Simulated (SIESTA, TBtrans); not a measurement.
# 21 atomic layers of GaAs(001), As-terminated, between Pd(100) leads (relaxed at zero bias, lead layers held): electron transport, part 2 of 2

Aim: how much does the transmission of 21 atomic layers of GaAs(001), As-terminated, between Pd(100) leads (relaxed at zero bias, lead layers held) hang on the level of theory, and what does each level cost? The current runs along the third cell vector; the first and last atoms are layers of the leads.

SIESTA 5.4.2 and TBtrans 5.4.2; PBE, numerical atomic orbitals (DZP), PseudoDojo norm-conserving files converted to PSML; other levels are named step by step (the session's first sound run).

So far, conductance (G₀): step 5 (T(E) at 0 V, case PBE, DZP, periodic) 0.00629. Also open channels of the lead: step 5 3.51.

In doubt: a PseudoDojo file used here is known to give poor structures and forces (steps 6, 7), which bears on pressures, cells, forces and phonons.

### Step 6. Self-consistent junction, 0 V, case basis SZP

This step: PBE, numerical atomic orbitals (SZP), PseudoDojo norm-conserving files converted to PSML; periodic run of the junction (SIESTA 5.4.2).

Changed here: basis SZP. A smaller basis is cheaper as a rule and a larger one more complete; the conductance shows what that is worth. The electrode was run again at this level first.

Input file DEV.fdf:

```
SystemLabel DEV
NumberOfAtoms 47
NumberOfSpecies 3
%block ChemicalSpeciesLabel
  1 46 Pd
  2 33 As
  3 31 Ga
%endblock ChemicalSpeciesLabel
LatticeConstant 1.0 Ang
%block LatticeVectors
  3.940000 0.000000 0.000000
  0.000000 3.940000 0.000000
  0.000000 0.000000 56.765738
%endblock LatticeVectors
AtomicCoordinatesFormat Ang
%block AtomicCoordinatesAndAtomicSpecies
  0.000000 0.000000 0.985000 1
  1.970000 1.970000 0.985000 1
  1.970000 0.000000 2.955000 1
  0.000000 1.970000 2.955000 1
  0.000000 0.000000 4.925000 1
  1.970000 1.970000 4.925000 1
  1.970000 0.000000 6.895000 1
  0.000000 1.970000 6.895000 1
  -0.000000 0.000000 8.896753 1
  1.970000 1.970000 8.860155 1
  1.970000 0.000000 10.811576 1
  -0.000000 1.970000 10.937713 1
  0.000000 -0.000000 12.461007 2
  1.970000 -0.000000 14.132639 3
  1.970000 1.970000 15.593134 2
  0.000000 1.970000 17.076724 3
  0.000000 0.000000 18.533410 2
  1.970000 0.000000 20.014686 3
  1.970000 1.970000 21.486361 2
  0.000000 1.970000 22.968205 3
  0.000000 -0.000000 24.445376 2
  1.970000 0.000000 25.921609 3
  1.970000 1.970000 27.396871 2
  0.000000 1.970000 28.873481 3
  -0.000000 -0.000000 30.350830 2
  1.970000 0.000000 31.828564 3
  1.970000 1.970000 33.311312 2
  -0.000000 1.970000 34.781287 3
  0.000000 0.000000 36.260464 2
  1.970000 0.000000 37.717843 3
  1.970000 1.970000 39.201015 2
  -0.000000 1.970000 40.662991 3
  -0.000000 0.000000 42.334925 2
  1.970000 0.000000 43.858259 1
  0.000000 1.970000 43.984972 1
  0.000000 0.000000 45.900433 1
  1.970000 1.970000 45.937253 1
  1.970000 -0.000000 47.910929 1
  0.000000 1.970000 47.896348 1
  0.000000 0.000000 49.870738 1
  1.970000 1.970000 49.870738 1
  1.970000 0.000000 51.840738 1
  0.000000 1.970000 51.840738 1
  0.000000 0.000000 53.810738 1
  1.970000 1.970000 53.810738 1
  1.970000 0.000000 55.780738 1
  0.000000 1.970000 55.780738 1
%endblock AtomicCoordinatesAndAtomicSpecies
XC.Functional GGA
XC.Authors PBE
PAO.BasisSize SZP
PAO.EnergyShift 0.01 Ry
PAO.SplitNorm 0.15
Mesh.Cutoff 300 Ry
ElectronicTemperature 300 K
Spin non-polarized
MaxSCFIterations 200
SCF.MustConverge true
SCF.DM.Tolerance 0.0001
SCF.H.Tolerance 0.001 eV
SCF.Mixer.Method Pulay
SCF.Mixer.Weight 0.05
SCF.Mixer.History 10
WriteMullikenPop 1
%block kgrid.MonkhorstPack
  6 0 0 0.0
  0 6 0 0.0
  0 0 2 0.0
%endblock kgrid.MonkhorstPack
%block TS.Elecs
  Left
  Right
%endblock TS.Elecs
%block TS.Elec.Left
  HS ELEC.TSHS
  DM-init bulk
  chemical-potential Left
  semi-inf-direction -A3
  electrode-position 1
  bulk true
  Eta 0.0001 eV
  Out-of-core true
  tbt.Out-of-core false
%endblock TS.Elec.Left
%block TS.Elec.Right
  HS ELEC.TSHS
  DM-init bulk
  chemical-potential Right
  semi-inf-direction +A3
  electrode-position end -1
  bulk true
  Eta 0.0001 eV
  Out-of-core true
  tbt.Out-of-core false
%endblock TS.Elec.Right
%block TS.ChemPots
  Left
  Right
%endblock TS.ChemPots
%block TS.ChemPot.Left
  mu V/2
  contour.eq
    begin
      C-Left
      T-Left
    end
%endblock TS.ChemPot.Left
%block TS.Contour.C-Left
  part circle
  from -110.0 eV + V/2 to -10 kT + V/2
  points 40
  method g-legendre
%endblock TS.Contour.C-Left
%block TS.Contour.T-Left
  part tail
  from prev to inf
  points 10
  method g-fermi
%endblock TS.Contour.T-Left
%block TS.ChemPot.Right
  mu -V/2
  contour.eq
    begin
      C-Right
      T-Right
    end
%endblock TS.ChemPot.Right
%block TS.Contour.C-Right
  part circle
  from -110.0 eV - V/2 to -10 kT - V/2
  points 40
  method g-legendre
%endblock TS.Contour.C-Right
%block TS.Contour.T-Right
  part tail
  from prev to inf
  points 10
  method g-fermi
%endblock TS.Contour.T-Right
TS.Elecs.Neglect.Principal true
TS.Contours.Eq.Pole 2.5 eV
%block TS.Contours.nEq
  neq
%endblock TS.Contours.nEq
%block TS.Contour.nEq.neq
  part line
  from -|V|/2 - 5 kT to |V|/2 + 5 kT
  delta 0.02 eV
  method mid-rule
%endblock TS.Contour.nEq.neq
Diag.ParallelOverK true
SaveElectrostaticPotential true
DM.UseSaveDM true
SolutionMethod diagon
TS.HS.Save true
```

The run is started by

```sh
> OMP_NUM_THREADS=1 mpirun -n 4 siesta DEV.fdf > szp.scf0.out
```

The job ended after 14 min (4 MPI ranks of Arm Neoverse V1, shared host; peak memory 1.8 GiB).

This step gave:

- free energy: -148360.0516 eV
- Fermi energy: -4.707 eV
- orbitals: 632
- lead step: 0.01744 eV

Counted from each run's Fermi level, the end layer's on-site energies lie 0.017 eV from those of the bulk electrode, a small step on average. The largest force on an atom between the electrode layers is 0.52 eV/Å.

### Step 7. T(E) at 0 V, case basis SZP

This step: PBE, numerical atomic orbitals (SZP), PseudoDojo norm-conserving files converted to PSML; Hamiltonian of the periodic cell between leads' self-energies (TBtrans 5.4.2).

Input file TBT.fdf:

```
TS.Voltage 0 eV
TBT.HS DEV.TSHS
%block TBT.k
  8 0 0 0.0
  0 8 0 0.0
  0 0 1 0.0
%endblock TBT.k
%block TBT.Contour.line
  from -1.02 eV to 1.02 eV
  delta 0.04 eV
  method mid-rule
%endblock TBT.Contour.line
TBT.T.Bulk true
TBT.DOS.Gf true
TBT.T.Eig 3
TBT.Elecs.Eta 0.0001 eV
%include DEV.fdf
```

The run is started by

```sh
> OMP_NUM_THREADS=1 mpirun -n 4 tbtrans TBT.fdf > szp.tbt0.out
```

Run time: 64 s. Hardware: 4 MPI ranks; peak memory 0.24 GiB.

This step gave:

* transmission at the Fermi level: 0.005342
* conductance: 0.005544 G₀
* conductance per area: 2.77e12 S/m²

One spin. Transmission against energy, zero at the Fermi level:

```tsv
energy (eV)	transmission
-1.000	0.142
-0.920	0.0459
-0.800	0.0827
-0.720	0.0192
-0.600	0.0107
-0.520	0.0124
-0.480	0.0244
-0.440	0.0145
-0.320	0.00644
-0.240	0.00626
-0.160	0.00634
-0.040	0.00645
0.000	0.00534
0.040	0.00503
0.160	0.00430
0.240	0.00469
0.320	0.00557
0.440	0.00837
0.520	0.0120
0.600	0.0181
0.720	0.0382
0.800	0.0679
0.920	0.139
1.000	0.168
```

The conductance is 0.00554 G0, 12 % under that of the case PBE, DZP, periodic. At the Fermi level one eigenchannel carries it, with T = 0.0053 (means over the transverse mesh). A single transverse k-point gives 85 % of T at the Fermi level, so the value hangs on the mesh. Per area that is a resistance of 0.361 Ω µm².

### Step 8. Levels compared

This step: transmission of one junction over levels of basis, functional and code, with cost (SIESTA post-processed).

The levels are set side by side. They share one geometry, unless a row names other leads, so they differ by the settings that each row names.

Times from shared hosts. Ladder, by row:

```tsv
level	program	T at E_F, sum over listed spins	conductance (G0)	r.m.s. of T(E) from the first row	core-minutes, all zero-bias steps
PBE, DZP, periodic	TBtrans	0.006082	0.00629	0	110.6
basis SZP	TBtrans	0.005342	0.005544	0.01156	62.14
```

1e-10 stands for smaller values and for energies where a level's lead has no channel. Transmission against energy, zero at the Fermi level:

```tsv
energy (eV)	PBE, DZP, periodic	basis SZP
-1.000	0.155	0.142
-0.920	0.0469	0.0459
-0.880	0.0334	0.0314
-0.800	0.0949	0.0827
-0.720	0.0198	0.0192
-0.640	0.0127	0.0128
-0.600	0.0117	0.0107
-0.520	0.0157	0.0124
-0.480	0.0289	0.0244
-0.440	0.0100	0.0145
-0.360	0.00742	0.00667
-0.320	0.00720	0.00644
-0.240	0.00701	0.00626
-0.160	0.00705	0.00634
-0.120	0.00708	0.00641
-0.040	0.00707	0.00645
0.000	0.00608	0.00534
0.040	0.00590	0.00503
0.120	0.00520	0.00432
0.160	0.00537	0.00430
0.240	0.00623	0.00469
0.320	0.00788	0.00557
0.360	0.00912	0.00627
0.440	0.0128	0.00837
0.520	0.0189	0.0120
0.600	0.0291	0.0181
0.640	0.0371	0.0226
0.720	0.0618	0.0382
0.800	0.0985	0.0679
0.880	0.146	0.113
0.920	0.162	0.139
1.000	0.179	0.168
```

### Step 9. Summary of results

```json
{
 "conductance, PBE, DZP, periodic": "0.00629 G₀",
 "conductance, basis SZP": "0.00554 G₀",
 "largest force component left on a free atom in the relaxation shown, at its settings": "0.0800 eV/Å"
}
```

In words: The conductance is 0.00629 G0 by PBE, DZP, periodic and spans 0.00554 (basis SZP) to 0.00629 G0 (PBE, DZP, periodic) over the 2 levels of the ladder counted here; side tests aren't counted. So the choice hardly matters here. In the case PBE, DZP, periodic the junction passes 0.18 % of what the lead's channels allow. Among rungs that give a conductance the cost spans 62 to 111 core-minutes on shared hosts, where costs within about 30 % count as alike and the number of cycles enters too; no other level comes within 10 % of the conductance by PBE, DZP, periodic. In the case basis SZP T(E) doesn't run one way near the Fermi level; it lies from 0.0046 to 0.0065 within 0.08 eV. The transverse mesh and the energy step were not refined, so the conductance is not shown to be converged. The barrier is strained to the lead's lattice, with one termination and registry; semilocal functionals give it too small a gap. Of the session's 8 records, 1 is not shown: repeated electrode runs and relaxations, cycles of the same form as earlier ones, some side tests of settings, or summaries that rest on unsound runs.

[Logs are printed without paths, hosts, clocks, repeated set-up lines and the standing remarks that a program may print on its own settings, such as how far it seeks lower states.]

[Hosts, paths, dates, database ids (printed as entryN), source tags and the programs' standing remarks are cut or masked in the printed files.]
